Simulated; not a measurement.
Entries from a set of simulations; values are calculated unless marked as measured.

## Core levels around V_B in BP (F-43m)

The cell holds 63 atoms: 31 B and 32 P. Its edges and angles: a = 9.073 Å, b = 9.073 Å, c = 9.073 Å, α = 90.0°, β = 90.0°, γ = 90.0°. It derives from BP (space group F-43m). Nearest the centre at fractional (0.500, 0.500, 0.500): P53 at 2.03 Å, P46 at 2.04 Å, P8 at 2.04 Å, P31 at 2.04 Å, B51 at 3.21 Å, B44 at 3.21 Å, B59 at 3.21 Å, B58 at 3.21 Å.

| Quantity | Value |
| --- | --- |
| method | plane-wave PAW DFT, r2SCAN; core-level binding energies by total-energy differences with a full core hole, atom by atom |
| program | unnamed code |
| settings | cutoff 500 eV, 1×1×1 k-mesh, smearing width 0.01 eV, host energy dense -458.344 eV/atom, host miss at planned k 0.108192 eV/atom, planned k 1x1x1 Gamma-centred, labelled P_a: 12, B_b: 0, P_c: 52, B_d: 50, P_e: 39, B_f: 24, P_g: 46, PAW set soft 2, cell from the host's, relaxed in a run of its own |
| cost | 1 run, 4.4 min in all on 4 threads of Arm Neoverse V1, shared host (the runs of this entry) |
| notes | In doubt: the core-hole state may not be the lowest, which bears on core levels. The run is spin-polarised, with a total moment of 3.00 μB a cell (absolute 3.26). One k-point samples the zone, so gaps and level spacings can miss the band edges. The program’s warnings: locked moment state unchecked and stability check not made. What this leaves open: sampling at the zone centre alone can move energies of charged and open-shell states by tenths of an eV or more in cells of this size; r2SCAN makes the gap too small and tends to spread out bound carriers. |
| shift of P 2p on P53, 2.0 Å from the centre | -1.10 eV |
| shift of B 1s on B51, 3.2 Å from the centre | -0.09 eV |
| shift of P 2p on P40, 3.8 Å from the centre | -0.08 eV |
| shift of P 2p on P47, 4.9 Å from the centre | -0.07 eV |

The largest shift is -1.10 eV, on P53: a lower binding energy, as for an atom that has gained charge or whose hole is screened by the defect's electrons. Total-energy differences hold the final-state screening. The far atom is only some ångströms off, so it stands for the bulk roughly; holes see their images.

[Hosts, paths, dates, database ids (printed as entryN), source tags and the programs' standing remarks are cut or masked in the printed files.]
